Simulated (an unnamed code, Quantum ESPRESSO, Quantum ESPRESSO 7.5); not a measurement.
# Band edges of 1T-SiSe2, 1 layer under strain

How do the band edges of 1T-SiSe2, 1 layer move against the vacuum when the sheet is stretched?

Program: Quantum ESPRESSO 7.5. Level of theory: plane-wave DFT, PBE, GBRV ultrasoft pseudopotentials (geometry by the unnamed code with PAW datasets; geometry under PBE). Results are calculated unless marked as measured.

## Step 1: The structure

The cell holds 3 atoms: 2 Se and 1 Si. Cell: a = 3.510 Å, b = 3.510 Å, c = 16.808 Å, α = 90.0°, β = 90.0°, γ = 120.0°. It derives from SiSe2. Vacuum lies along c.

This sheet is a model structure: its symmetry is held, and its stability is not tested here.

## Step 2: Relaxation with the unnamed code

The geometry comes first, from a plane-wave PAW code, so that the later runs on this slab share one structure.

File input.yaml:

```yaml
crystal:
  lattice:
    - [3.51, 0.0, 0.0]
    - [-1.755, 3.0397491673, 0.0]
    - [0.0, 0.0, 16.8080497781]
  atoms:
    - { symbol: Se, position: [0.6666666667, 0.3333333333, 0.4462147661] }
    - { symbol: Si, position: [0.0, 0.0, 0.5] }
    - { symbol: Se, position: [0.3333333333, 0.6666666667, 0.5537852339] }
kpoints:
  mp_grid: { grid: [12, 12, 1] }
hamiltonian:
  xc: pbe
scf:
  occupations: { method: fermi_dirac, width: 0.05 }
  convergence: { dr2_threshold: 1.0e-08 }
efield:
  axis: 3
  dipole_correction: true
  ramp_position: 0.97
  ramp_width: 0.04
relax:
  f_tol: 0.01
  cell: { fix: [c, alpha, beta] }
output:
  write_potential: true
  write_density: true
  volumetric_format: npy
```

Started as:

```console
> dft run input.yaml --threads 2 --pin off --max-ram 4096MiB --backend cpu --events-out ev --progress --plain --runs-dir out
```

Numbers of over 12 decimals in the logs are rounded to 6 here.

Output:

```text
Warning: relax.cell: scf.convergence.dr2_threshold = 1e-8 eV is looser than the 3e-10 eV advised for a relaxation that steers and ends on the stress (1e-10 eV for each atom of the cell: 3). What an SCF threshold leaves in a stress goes as its square root, and in the free energy as the threshold itself, and one threshold admits the most on a small cell: [figures from the program's tests cut] Set scf.convergence.dr2_threshold to 3e-10 eV or tighter. The threshold is an SCF's pass mark: one that does not reach it within its budget of iterations ends unconverged, or closes short of it on a stop that the run arms, and scf.convergence.dr2_threshold's page says what that costs each kind of run
Engine: dft, aarch64-unknown-linux-gnu
Pseudopotentials: kind: paw
Pseudopotential: Se, paw, valence charge 16, recommended cutoff 420 eV (normal), Se.paw
Pseudopotential: Si, paw, valence charge 4, recommended cutoff 420 eV (normal), Si.paw
Functional definition: PBE
  parameter kappa = 0.804
  parameter beta = 0.066725
  exchange = pbe_x(kappa = kappa, mu = beta*pi^2/3)
  correlation = pbe_c(beta = beta)
Crystal: 3 atoms, lattice volume = 179.334 Å³
Basis set: ecut = 420 eV, 3471 PW (Γ), exchange–correlation on 48×48×240 points (8 copies of the dense FFT grid, shifted against one another)
Bands: 22, of which v1, the nominal top of the filled ones, is band 18 counted from 1 (17 counted from 0)
Symmetry: 6 space group operations
k-points: 19 of 144 (time reversal used)
Non-local potential: Se, projectors of the file, l = 0: 2, l = 1: 2, l = 2: 3, l = 3: 1
Non-local potential: Si, projectors of the file, l = 0: 2, l = 1: 2, l = 2: 2
PAW form: soft (Blöchl's): semilocal exchange-correlation on the pseudo side does not see the compensation charge
PAW one-centre angular grid: Se, 590 points (default); XC on 64 Gauss nodes
PAW one-centre angular grid: Si, 110 points (default); XC on 64 Gauss nodes
Initial density: superposition of atomic densities (neutral atoms: chi_scale 0, normalization atom), corrected by the library's trained network
Initial wavefunctions: pseudopotential atomic-orbital guess
Functional: x = pbe(κ = 0.804, μ = 0.219515), c = pbe(β = 0.066725)
SCF iter   1: F=—  HF=-11571.200720 eV  |F-HF|=—  |Δ(HF+E_count)|=         —  Δρ=2.86e-3  dr2=1.38e-2  ethr=1.77e-3  p=-0.000 e·Å  D=-2.82e-4 V/Å  ΔV_dip=0.00 eV  dr2_dipole=1.48e-7  V_vac-E_F(+/−)=4.49/4.48 eV  ⟨swp⟩=8.4  Hψ=2485  notcnv=0
efield: sawtooth ramp at fractional position 0.9700 (set: `efield.ramp_position`, or a place that a band, a saddle search or an elastic batch's reference lends), width 0.0400; the density the first Hamiltonian is built on has a dipole p = -0.000 e·Å; the dipole correction subtracts the counter field D = -2.82e-4 V/Å, which shifts the + side's vacuum level by +0.00 eV against the − side's; the planar-averaged density in the ramp window peaks in size at 2.2e-5 e/Å³
preconditioner: auto → none  [insulator: Δε(μ)=1.001 eV  Ē_g=11.479 eV  σ=0.050 eV  W_gap=1.00  n_scr=16 (ndim 8)  ℏωp=11.1 eV  f_vac=0.677  D(μ)=0.00/eV (n_scr^D=0)  ε∞_Penn≈1.9]
SCF iter   2: F=—  HF=-11571.198007 eV  |F-HF|=—  |Δ(HF+E_count)|=   2.71e-3  Δρ=1.21e-3  dr2=1.84e-3  ethr=3.82e-5  p=-0.000 e·Å  D=-9.33e-6 V/Å  ΔV_dip=0.00 eV  dr2_dipole=1.42e-7  V_vac-E_F(+/−)=4.46/4.46 eV  ⟨swp⟩=3.1  Hψ=858  notcnv=0
SCF iter   3: F=—  HF=-11571.199544 eV  |F-HF|=—  |Δ(HF+E_count)|=   1.54e-3  Δρ=4.44e-4  dr2=4.57e-4  ethr=5.11e-6  p=-0.000 e·Å  D=-3.80e-4 V/Å  ΔV_dip=0.01 eV  dr2_dipole=2.56e-6  V_vac-E_F(+/−)=4.54/4.53 eV  ⟨swp⟩=3.6  Hψ=819  notcnv=0
SCF iter   4: F=—  HF=-11571.199673 eV  |F-HF|=—  |Δ(HF+E_count)|=   1.30e-4  Δρ=1.34e-4  dr2=8.70e-5  ethr=1.27e-6  p=0.001 e·Å  D=8.08e-4 V/Å  ΔV_dip=-0.01 eV  dr2_dipole=1.43e-5  V_vac-E_F(+/−)=4.51/4.53 eV  ⟨swp⟩=2.3  Hψ=593  notcnv=0
SCF iter   5: F=—  HF=-11571.199732 eV  |F-HF|=—  |Δ(HF+E_count)|=   5.87e-5  Δρ=9.14e-5  dr2=1.02e-4  ethr=2.42e-7  p=-0.001 e·Å  D=-1.17e-3 V/Å  ΔV_dip=0.02 eV  dr2_dipole=2.83e-5  V_vac-E_F(+/−)=4.53/4.52 eV  ⟨swp⟩=3.4  Hψ=635  notcnv=0
SCF iter   6: F=—  HF=-11571.199717 eV  |F-HF|=—  |Δ(HF+E_count)|=   1.45e-5  Δρ=3.31e-5  dr2=5.32e-6  ethr=2.42e-7  p=0.000 e·Å  D=2.07e-4 V/Å  ΔV_dip=-0.00 eV  dr2_dipole=9.96e-7  V_vac-E_F(+/−)=4.53/4.53 eV  ⟨swp⟩=2.0  Hψ=486  notcnv=0
SCF iter   7: F=—  HF=-11571.199727 eV  |F-HF|=—  |Δ(HF+E_count)|=   9.85e-6  Δρ=9.10e-6  dr2=2.47e-7  ethr=1.48e-8  p=0.000 e·Å  D=1.99e-5 V/Å  ΔV_dip=-0.00 eV  dr2_dipole=1.98e-8  V_vac-E_F(+/−)=4.53/4.53 eV  ⟨swp⟩=2.2  Hψ=532  notcnv=0
SCF iter   8: F=—  HF=-11571.199727 eV  |F-HF|=—  |Δ(HF+E_count)|=   7.35e-8  Δρ=5.04e-6  dr2=7.22e-8  ethr=6.86e-10  p=-0.000 e·Å  D=-2.65e-6 V/Å  ΔV_dip=0.00 eV  dr2_dipole=7.47e-10  V_vac-E_F(+/−)=4.53/4.53 eV  ⟨swp⟩=3.0  Hψ=874  notcnv=0
SCF iter   9: F=—  HF=-11571.199727 eV  |F-HF|=—  |Δ(HF+E_count)|=   7.02e-8  Δρ=2.17e-6  dr2=1.44e-8  ethr=2.01e-10  p=-0.000 e·Å  D=-8.50e-6 V/Å  ΔV_dip=0.00 eV  dr2_dipole=1.35e-10  V_vac-E_F(+/−)=4.53/4.53 eV  ⟨swp⟩=2.0  Hψ=760  notcnv=0
SCF iter  10: F=-11571.199727 eV  HF=-11571.199727 eV  |F-HF|=5.37e-10  |Δ(HF+E_count)|=   1.51e-8  Δρ=3.30e-7  dr2=2.98e-10  ethr=2.78e-11  p=-0.000 e·Å  D=-1.12e-5 V/Å  ΔV_dip=0.00 eV  dr2_dipole=8.23e-13  V_vac-E_F(+/−)=4.53/4.53 eV  ⟨swp⟩=10.3  Hψ=2973  notcnv=0
SCF 1 converged in 10 iterations: F = -11571.199727 eV  dr2 = 2.98e-10
  greatest PAW one-centre occupation: 1.000 electrons in one spin orbital (limit 2), on the Se atom at site 0 (counted from 0), in its partial waves of l = 2
relax step   1: F+E_penalty+E_count = -11571.19972715 eV  Δ(F+E_penalty+E_count) = +0.000e0 eV  max|allowed force component| = 6.942e0 eV/Å  Δτ_max = 0.0000 Å  P = +13.685 GPa  Ω = 179.334 Å³  fix = [c, alpha, beta]  reactions: c +11.214 GPa  (10 SCF iters, accepted)
Crystal: 3 atoms, lattice volume = 184.032 Å³
Basis set: ecut = 420 eV, 3543 PW (Γ), exchange–correlation on 48×48×240 points (8 copies of the dense FFT grid, shifted against one another)
Initial density: handed on by an earlier stage of this run
Initial wavefunctions: those handed on with the density
iter 1 solved again at ethr=7.55e-4 eV; its pass at ethr=3.10e-3 eV (dr2=2.72e-1 eV) is discarded
SCF iter   1: F=—  HF=-11573.675108 eV  |F-HF|=—  |Δ(HF+E_count)|=         —  Δρ=8.48e-3  dr2=2.66e-1  ethr=7.55e-4  p=0.000 e·Å  D=9.84e-6 V/Å  ΔV_dip=-0.00 eV  dr2_dipole=3.78e-10  V_vac-E_F(+/−)=4.90/4.90 eV  ⟨swp⟩=1.6  Hψ=2795  notcnv=0
[...]
SCF 3 converged in 10 iterations: F = -11574.718008 eV  dr2 = 2.96e-10
relax step   3: F+E_penalty+E_count = -11574.71800802 eV  Δ(F+E_penalty+E_count) = -1.113e0 eV  max|allowed force component| = 1.763e0 eV/Å  Δτ_max = 0.1945 Å  P = +2.039 GPa  Ω = 182.770 Å³  energy of the carried Pulay correction = -1.482e-4 eV  fix = [c, alpha, beta]  reactions: c +4.000 GPa  (10 SCF iters, accepted)
[...]
relax step   4: F+E_penalty+E_count = -11574.91775929 eV  Δ(F+E_penalty+E_count) = -1.998e-1 eV  max|allowed force component| = 5.552e-1 eV/Å  Δτ_max = 0.1968 Å  P = +0.127 GPa  Ω = 173.034 Å³  energy of the carried Pulay correction = +2.792e-4 eV  fix = [c, alpha, beta]  reactions: c -1.530 GPa  (8 SCF iters, accepted)
[...]
relax step   5: F+E_penalty+E_count = -11574.96295578 eV  Δ(F+E_penalty+E_count) = -4.520e-2 eV  max|allowed force component| = 1.113e-1 eV/Å  Δτ_max = 0.0604 Å  P = +0.238 GPa  Ω = 178.384 Å³  energy of the carried Pulay correction = +4.146e-5 eV  fix = [c, alpha, beta]  reactions: c +0.288 GPa  (9 SCF iters, accepted)
[...]
relax step   6: F+E_penalty+E_count = -11574.96408550 eV  Δ(F+E_penalty+E_count) = -1.130e-3 eV  max|allowed force component| = 1.598e-2 eV/Å  Δτ_max = 0.0075 Å  P = -0.058 GPa  Ω = 179.409 Å³  energy of the carried Pulay correction = -3.287e-6 eV  fix = [c, alpha, beta]  reactions: c -0.039 GPa  (7 SCF iters, accepted)
[...]
relax step   7: F+E_penalty+E_count = -11574.96417055 eV  Δ(F+E_penalty+E_count) = -8.505e-5 eV  max|allowed force component| = 8.911e-4 eV/Å  Δτ_max = 0.0007 Å  P = +0.000 GPa  Ω = 179.124 Å³  energy of the carried Pulay correction = +9.135e-6 eV  fix = [c, alpha, beta]  reactions: c +0.005 GPa  (6 SCF iters, accepted)
Initial wavefunctions: pseudopotential atomic-orbital guess (no wavefunctions were taken with the density)
iter 1 solved again at ethr=4.80e-7 eV; its pass at ethr=3.10e-3 eV (dr2=1.73e-4 eV) is discarded
SCF iter   1: F=—  HF=-11574.964148 eV  |F-HF|=—  |Δ(HF+E_count)|=         —  Δρ=9.10e-7  dr2=9.54e-10  ethr=4.80e-7  p=-0.000 e·Å  D=-4.72e-6 V/Å  ΔV_dip=0.00 eV  dr2_dipole=1.81e-12  V_vac-E_F(+/−)=5.40/5.40 eV  ⟨swp⟩=4.4  Hψ=3478  notcnv=0
efield: sawtooth ramp at fractional position 0.9700 (set: `efield.ramp_position`, or a place that a band, a saddle search or an elastic batch's reference lends), width 0.0400; the density the first Hamiltonian is built on has a dipole p = -0.000 e·Å; the dipole correction subtracts the counter field D = -4.72e-6 V/Å, which shifts the + side's vacuum level by +0.00 eV against the − side's; the planar-averaged density in the ramp window peaks in size at 7.9e-6 e/Å³
eigensolver tolerance schedule: the retry pair's looser diagonalisation over-reported the residual by 181097.36 of it (diagonalisation noise at an unbounded share of the residual, at the tolerance the schedule requests for it); recorded, not acted on — ethr = c·dr2/N_el stays at c = 1.0e-1
preconditioner: auto → none  [insulator: Δε(μ)=0.492 eV  Ē_g=9.990 eV  σ=0.050 eV  W_gap=0.98  n_scr=16 (ndim 8)  ℏωp=11.1 eV  f_vac=0.624  D(μ)=0.02/eV (n_scr^D=0)  ε∞_Penn≈2.2]
SCF iter   2: F=—  HF=-11574.964163 eV  |F-HF|=—  |Δ(HF+E_count)|=   1.52e-5  Δρ=6.41e-7  dr2=1.44e-9  ethr=2.65e-12  p=-0.000 e·Å  D=-5.68e-6 V/Å  ΔV_dip=0.00 eV  dr2_dipole=1.95e-11  V_vac-E_F(+/−)=5.40/5.40 eV  ⟨swp⟩=14.2  Hψ=3542  notcnv=0
SCF iter   3: F=-11574.964163 eV  HF=-11574.964163 eV  |F-HF|=2.38e-10  |Δ(HF+E_count)|=  9.64e-11  Δρ=3.89e-7  dr2=3.98e-10  ethr=2.65e-12  p=-0.000 e·Å  D=-3.57e-6 V/Å  ΔV_dip=0.00 eV  dr2_dipole=7.12e-11  V_vac-E_F(+/−)=5.40/5.40 eV  ⟨swp⟩=6.1  Hψ=2294  notcnv=0
SCF 8 converged in 3 iterations: F = -11574.964163 eV  dr2 = 3.98e-10
relax step   8: F+E_penalty+E_count = -11574.96416332 eV  Δ(F+E_penalty+E_count) = +7.231e-6 eV  max|allowed force component| = 8.964e-4 eV/Å  Δτ_max = 0.0000 Å  P = -0.002 GPa  Ω = 179.124 Å³  fix = [c, alpha, beta]  reactions: c +0.002 GPa  stress off target by 4.71e-3 GPa on what of the cell is left free  SCF on the basis re-selected at this cell (its energy is not comparable with the rows above)  (3 SCF iters)
basis re-selected at this cell: Δ(F+E_penalty+E_count) = +7.231e-6 eV, ΔP = -0.002 GPa vs the last step (what re-selecting the basis moved, of the pressure what is left beyond the Pulay correction that the steps carried, after the strain that the cell walked since its last selection, with what the two solves' SCF thresholds leave and, on support functions, any second-order correction that the steps lacked; it is no m [...]
WARN: The output density's exchange-correlation potential varies sharply where the density is thin. Do not read a vacuum level from v_tot or v_xc, or from such a field of the output density. On a cell that repeats whose density bears no net charge and no dipole along the vacuum's axis use v_es (v_loc + v_h of the components); under efield.dipole_correction with no amplitude use v_es + v_field, which holds any externa [...]
SCF converged after 3 iterations
Free energy (F): -11574.964163 eV
Harris-Foulkes:  -11574.964163 eV  (|F-HF|=2.38e-10)
Internal energy: -11574.963838 eV  (E = F + TS)
E sigma→0 (E₀):  -11574.964000 eV
Entropy (-TS):   -0.000326 eV (-0.109 meV/atom)
Fermi energy:    -0.481570 eV
Dipole field:    D = -0.000016 V/Å  (p = -0.000015 e·Å, saw-weighted, corrected)
Work function:   Φ+ = 5.3961 eV   Φ− = 5.3958 eV
Levels:          The Fermi level and band energies are counted from a zero that moves with the ramp; work functions are not
--- Per-component energies (eV) ---
  E_band       = -1057.079995
  E_kinetic    = 279.835200
  E_local      = -20133.002561  (includes V_loc(G=0)·N_el)
  E_nonlocal   = -1167.896003
  E_hartree    = 9886.230138
  E_xc         = -264.388196
  E_vxc        = -244.255398  (∫ρ·V_xc dr)
  E_paw        = -4334.911057  (= ΣΔE_a)
  E_vpaw       = 435.779081  (= ΣTr[D̂ρ^β])
  E_aug_tail   = -0.001192  (compensation charges beyond the density's cutoff)
  E_efield     = 0.000000  (sawtooth field / dipole correction)
  E_vefield    = 0.000094  (∫n·V_field dr)
  E_ewald      = 4159.169833
  E_smearing   = -0.000326  (= −TS)
  E_closure    = -0.000000  (closes the sum)
  Σ components = -11574.964163   (vs F -11574.964163, Δ=0.00e0)
--- Forces (eV/Å), atoms counted from 1 ---
  atom   1  Se     0.00000000     0.00000000    -0.00087500
  atom   2  Si     0.00000000    -0.00000000    -0.00001940
  atom   3  Se    -0.00000000    -0.00000000     0.00089741
  max |Σ_I F_I| component: 3.01e-6 eV/Å
--- Stress (GPa, compression-positive) ---
       -0.004713       0.000000      -0.000000
       -0.000000      -0.004713       0.000000
       -0.000000       0.000000       0.002288
  P = ⅓ Tr σ = -0.0024 GPa (-0.024 kbar)
--- Band table (eV; the first three rows and the last of 19) ---
  k-point 0: bands = [... 14 lower, -1.2568, -1.2568, -1.0645, -1.0645, 1.4887, 2.7484, 3.5861, 3.5861]
  k-point 1: bands = [... 14 lower, -2.1079, -1.7336, -1.4049, -0.7985, 2.0231, 3.1214, 3.5985, 3.7559]
  k-point 2: bands = [... 14 lower, -2.3833, -2.3395, -2.0085, -0.7531, 1.9579, 3.3661, 4.2156, 4.5552]
  k-point 18: bands = [... 14 lower, -5.4613, -5.0348, -1.9582, -1.9582, 1.2925, 4.7640, 4.7640, 5.8026]
--- Relaxed structure (7 steps of the walk, 7 accepted, 1 SCFs on fresh bases) ---
  F+E_penalty+E_count = -11574.96416332 eV   max|allowed force component| = 8.964e-4 eV/Å   (the final SCF, on the basis selected at the relaxed cell)
  cell:  # Å, volume = 179.1241 Å³
    - [3.507947, -1.5194384056015704e-19, 0]
    - [-1.753974, 3.037971, 0]
    - [0, 0, 16.8080497781]
  atoms:
    - { symbol: Se, position: [0.666667, 0.333333, 0.414521] }
    - { symbol: Si, position: [0, 0, 0.500000] }
    - { symbol: Se, position: [0.333333, 0.666667, 0.585479] }
```

Wall time 21 s (2 threads of Arm Neoverse V2, shared host); peak memory 0.4 GiB; 42 s of CPU time.

Relaxation path:

| step | energy less that of the first step (eV) | largest force component (eV/Å) | pressure (GPa) | volume (Å³) |
| --- | --- | --- | --- | --- |
| 1 | 0.0000 | 6.9424 | 13.69 | 179.33 |
| 2 | -2.4051 | 4.0197 | 6.21 | 184.03 |
| 3 | -3.5183 | 1.7633 | 2.04 | 182.77 |
| 4 | -3.7180 | 0.5552 | 0.13 | 173.03 |
| 5 | -3.7632 | 0.1113 | 0.24 | 178.38 |
| 6 | -3.7644 | 0.0160 | -0.06 | 179.41 |
| 7 | -3.7644 | 0.0009 | 0.00 | 179.12 |
| 8* | -3.7644 | 0.0009 | 0.00 | 179.12 |

Relaxation steps marked * repeat the geometry before them on a plane-wave basis chosen anew for their cell, so energy and pressure can jump there.

| cell as run | before | after | change |
| --- | --- | --- | --- |
| a (Å) | 3.510 | 3.508 | -0.1 % |
| b (Å) | 3.510 | 3.508 | -0.1 % |

The atoms that moved most (Å, along periodic axes as changes of fractional coordinates times the final cell, across vacuum about the mean position):

| atom | dx | dy | dz | length |
| --- | --- | --- | --- | --- |
| Se1 | 0.000 | 0.000 | -0.533 | 0.533 |
| Se3 | 0.000 | 0.000 | 0.533 | 0.533 |

Final coordinates:

```cif
data_structure
_symmetry_space_group_name_H-M 'P 1'
_symmetry_Int_Tables_number 1
_cell_length_a 3.5079
_cell_length_b 3.5079
_cell_length_c 16.8080
_cell_angle_alpha 90.000
_cell_angle_beta 90.000
_cell_angle_gamma 120.000
_cell_volume 179.12
loop_
_atom_site_label
_atom_site_type_symbol
_atom_site_fract_x
_atom_site_fract_y
_atom_site_fract_z
_atom_site_occupancy
Se1 Se 0.66667 0.33333 0.41452 1
Si2 Si 0.00000 0.00000 0.50000 1
Se3 Se 0.33333 0.66667 0.58548 1
```

Read from the output:

| Quantity | Value |
| --- | --- |
| free energy | -11574.9642 eV |
| energy at zero smearing | -11574.9640 eV |
| Fermi energy | -0.4816 eV |
| gap by band count | 0.4924 eV |
| symmetry operations | 6 |
| dipole along the normal | -1.54e-5 e·Å |
| vacuum level at the upper face over a Fermi level inside the gap | 5.396 eV |
| vacuum level at the lower face over a Fermi level inside the gap | 5.396 eV |

[end of part 1 of 2]

[Logs are printed without paths, hosts, clocks, repeated set-up lines and the standing remarks that a program may print on its own settings, such as how far it seeks lower states.]

[Hosts, paths, dates, database ids (printed as entryN), source tags and the programs' standing remarks are cut or masked in the printed files.]

[Maps of the electrostatic potential energy from the unnamed code leave out the sawtooth potential of an applied field or a dipole correction, so their vacuum need not be flat; planar profiles and work functions include it.]
